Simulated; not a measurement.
# VS2 (1H sheet): how robust is the cRPA U?, part 2 of 2

What does U in VS2 (1H sheet) depend on besides the window?

Constrained RPA on PBE, plane waves, PAW.

So far. Step 4 (Changed: 3×3×1 mesh): On the V d shell, screening brings the on-site interaction from 12.8 eV down to U = 2.34 eV. Step 6 (Changed: smooth pair densities): On the V d shell, screening brings the on-site interaction from 12.7 eV down to U = 2.54 eV.

### Step 7. Changed: one k-point

input.yaml

```yaml
crystal:
  lattice:
    - [-2.74232577, 1.58328252, 0.0]
    - [0.0, -3.16656505, 0.0]
    - [0.0, 0.0, 30.0017365]
  atoms:
    - { symbol: V, position: [0.0, 0.0, 0.3131624804] }
    - { symbol: S, position: [0.3333333333, 0.6666666667, 0.3625707687] }
    - { symbol: S, position: [0.3333333333, 0.6666666667, 0.2637541921] }
  periodic: [true, true, false]
kpoints:
  mp_grid: { grid: [12, 12, 1] }
hamiltonian:
  xc: pbe
scf:
  occupations: { method: gaussian, width: 0.08 }
  n_extra_bands: 19
  max_iter: 150
  lower_state_search: "off"
output:
  crpa:
    kmesh: [1, 1, 1]
    target_bands: [v1, c4]
    projections: [{ species: V, l: d, shell: 3 }]
```

The run is started by

```
dft run input.yaml --threads 4 --pin off --max-ram 14745MiB --backend cpu --events-out ev --progress --plain --runs-dir out
```

Numbers of over 12 decimals in the logs are rounded to 6 here.

The program printed:

```text
[...]
Crystal: 3 atoms, lattice volume = 260.528 Å³
Basis set: ecut = 420 eV, 4997 PW (Γ)
Bands: 32, of which v1, the nominal top of the filled ones, is band 13 counted from 1 (12 counted from 0)
Symmetry: 12 space group operations
[...]
k-points: 19 of 144 (time reversal used)
[...]
χ-basis size per q: N_G = 855..855
[...]
screened: U = 2.6764 eV, U' = 2.2288 eV, J = 0.2694 eV
      screened d-shell averages: U_bar = F0 = 2.3183 eV, J_bar = 0.3589 eV
      screened, to within: U = 9.2e-3 eV, U' = 9.2e-3 eV, J = 1.2e-3 eV
      screened d-shell averages, to within: U_bar = 7.6e-3 eV, J_bar = 1.6e-3 eV
      bare: V = 12.3915 eV, V' = 11.5501 eV, J = 0.6444 eV
      bare d-shell averages: V_bar = F0 = 11.7184 eV, J_bar = 0.8127 eV
[...]
[key lines of the parts left out:]
SCF converged after 6 iterations
Free energy (F): -4719.145892 eV
Fermi energy:    -6.030270 eV
```

The job ended after 11 s (4 threads of Arm Neoverse V2, shared host; peak memory 1.5 GiB; 39 s of CPU time).

The run ended normally, though the input holds a fault or crude settings.

The fault put into this input: one k-point. It printed U = 2.68 eV, which is no property of the model meant.

### Step 8. Changed: strain +1.5%

The cell differs from the one that the last finished run ended in (a 3.167 → 3.214 Å, b 3.167 → 3.214 Å).

input.yaml, the sections that differ from step 7:

```yaml
crystal:
  lattice:
    - [-2.7834606565, 1.6070317578, 0.0]
    - [0.0, -3.2140635258, 0.0]
    - [0.0, 0.0, 30.0017365]
  atoms:
    - { symbol: V, position: [0.0, 0.0, 0.3131624804] }
    - { symbol: S, position: [0.3333333333, 0.6666666667, 0.3625707687] }
    - { symbol: S, position: [0.3333333333, 0.6666666667, 0.2637541921] }
  periodic: [true, true, false]
output:
  crpa:
    kmesh: [6, 6, 1]
    target_bands: [v1, c4]
    projections: [{ species: V, l: d, shell: 3 }]
  local_orbitals:
    kmesh: [12, 12, 1]
    orbitals: [{ species: V, l: d, shell: 3 }]
    window: { bands: [v1, c4] }
    seedname: lo
# kpoints, hamiltonian, scf: as in step 7
```

The program printed:

```text
[...]
Crystal: 3 atoms, lattice volume = 268.402 Å³
Basis set: ecut = 420 eV, 5333 PW (Γ)
Bands: 32, of which v1, the nominal top of the filled ones, is band 13 counted from 1 (12 counted from 0)
Symmetry: 12 space group operations
[...]
k-points: 19 of 144 (time reversal used)
[...]
χ-basis size per q: N_G = 867..993
[...]
screened: U = 2.5584 eV, U' = 1.9779 eV, J = 0.2686 eV
      screened d-shell averages: U_bar = F0 = 2.0940 eV, J_bar = 0.3847 eV
      screened, to within: U = 5.6e-3 eV, U' = 5.6e-3 eV, J = 4.0e-4 eV
      screened d-shell averages, to within: U_bar = 4.8e-3 eV, J_bar = 5.8e-4 eV
      bare: V = 12.8584 eV, V' = 11.9398 eV, J = 0.4043 eV
      bare d-shell averages: V_bar = F0 = 12.1235 eV, J_bar = 0.5880 eV
[...]
[key lines of the parts left out:]
SCF converged after 6 iterations
Free energy (F): -4719.126749 eV
Fermi energy:    -6.077164 eV
```

Elapsed: 1.9 min, on 4 threads; peak memory 1.7 GiB; 7.5 min of CPU time.

This step gave:

```yaml
u: 2.558 eV
u_prime_inter_orbital: 1.978 eV
j: 0.2686 eV
bare_v: 12.86 eV
bare_j: 0.4043 eV
stated_bound_on_u: 0.005524 eV
u_over_bare_v: 0.1990
electrons_in_the_window: 1.000
head_of_the_constrained_inverse_dielectric_matrix: 0.5576
least_eigenvalue_of_the_projection_s_overlap: 0.3895
target_functions: 5
bands_in_the_sums: 34
r_m_s_miss_of_the_model_bands: 0.001461 eV
width_of_the_target_bands: 3.909 eV
weight_of_the_projected_orbitals_in_the_window: 0.6510
```

On the V d shell, screening brings the on-site interaction from 12.9 eV down to U = 2.56 eV.

### Step 9. Changed: strain +3%

The cell differs from the one that the last finished run ended in (a 3.214 → 3.262 Å, b 3.214 → 3.262 Å).

input.yaml, as its differences from that of step 8:

```diff
@@ -2,4 +2,4 @@
   lattice:
-    - [-2.7834606565, 1.6070317578, 0.0]
-    - [0.0, -3.2140635258, 0.0]
+    - [-2.8245955431, 1.6307809956, 0.0]
+    - [0.0, -3.2615620015, 0.0]
     - [0.0, 0.0, 30.0017365]
```

The program printed:

```text
[...]
Crystal: 3 atoms, lattice volume = 276.394 Å³
Basis set: ecut = 420 eV, 5525 PW (Γ)
Bands: 32, of which v1, the nominal top of the filled ones, is band 13 counted from 1 (12 counted from 0)
Symmetry: 12 space group operations
[...]
k-points: 19 of 144 (time reversal used)
[...]
χ-basis size per q: N_G = 967..1023
[...]
screened: U = 2.5859 eV, U' = 1.9957 eV, J = 0.2722 eV
      screened d-shell averages: U_bar = F0 = 2.1137 eV, J_bar = 0.3902 eV
      screened, to within: U = 5.7e-3 eV, U' = 5.7e-3 eV, J = 4.0e-4 eV
      screened d-shell averages, to within: U_bar = 4.9e-3 eV, J_bar = 5.9e-4 eV
      bare: V = 12.9924 eV, V' = 12.0553 eV, J = 0.4102 eV
      bare d-shell averages: V_bar = F0 = 12.2427 eV, J_bar = 0.5976 eV
[...]
[key lines of the parts left out:]
SCF converged after 6 iterations
Free energy (F): -4719.072783 eV
Fermi energy:    -6.120672 eV
```

Elapsed: 2.1 min, on 4 threads; peak memory 1.7 GiB; 7.9 min of CPU time.

Numbers from this step:

* U: 2.586 eV
* U prime (inter-orbital): 1.996 eV
* J: 0.2722 eV
* bare V: 12.99 eV
* bare J: 0.4102 eV
* stated bound on U: 0.005641 eV
* U over bare V: 0.1990
* electrons in the window: 1.0000
* head of the constrained inverse dielectric matrix: 0.5597
* least eigenvalue of the projection's overlap: 0.4037
* target functions: 5
* bands in the sums: 34
* r.m.s. miss of the model bands: 0.001057 eV
* width of the target bands: 3.680 eV
* weight of the projected orbitals in the window: 0.6580

On the V d shell, screening brings the on-site interaction from 13.0 eV down to U = 2.59 eV.

### Step 10. Side by side

Times are wall times on 4 threads of Arm Neoverse V2, shared host, good to a factor of about two.

```tsv
run	bare V (eV)	U (eV)	J (eV)	bound on U (eV)	width (eV)	time
target window	12.71	2.522	0.265	0.0053	4.15	1.7 min
9×9×1 mesh	12.67	2.524	0.264	0.0055	4.15	5.2 min
3×3×1 mesh	12.79	2.339	0.257	0.0049	4.15	24 s
smooth pair densities	12.71	2.536	0.272	0.0073	4.15	90 s
strain +1.5%	12.86	2.558	0.269	0.0055	3.91	1.9 min
strain +3%	12.99	2.586	0.272	0.0056	3.68	2.1 min
```

### Step 11. Summary of results

```yaml
target_window: U 2.52 eV, J 0.26 eV
9x9x1_mesh: U 2.52 eV, J 0.26 eV
3x3x1_mesh: U 2.34 eV, J 0.26 eV
smooth_pair_densities: U 2.54 eV, J 0.27 eV
strain_plus_1p5: U 2.56 eV, J 0.27 eV
strain_plus_3: U 2.59 eV, J 0.27 eV
```

**Reading.** 9×9×1 mesh moves U by +0.002 eV (within the solver's bounds, for the mean over orbitals) at 3.0 times the time. 3×3×1 mesh moves U by −0.18 eV at 0.24 times the time. Smooth pair densities moves U by +0.01 eV. Strain +1.5% moves U by +0.04 eV. Strain +3% moves U by +0.06 eV. The printed bound covers the solver alone, not the mesh. The parent state is non-magnetic and the interaction static (zero frequency); U depends on the window and the orbitals, so it belongs to this model alone.

[Paths, hosts, dates, memory and timing lines, banners, echoed tables and standing remarks are left out of the program output.]

[Logs are printed without paths, hosts, clocks, repeated set-up lines and the standing remarks that a program may print on its own settings, such as how far it seeks lower states.]

[Runs of the session that timed out or met a known fault of the program may be left out.]

[Hosts, paths, dates, database ids (printed as entryN), source tags and the programs' standing remarks are cut or masked in the printed files.]
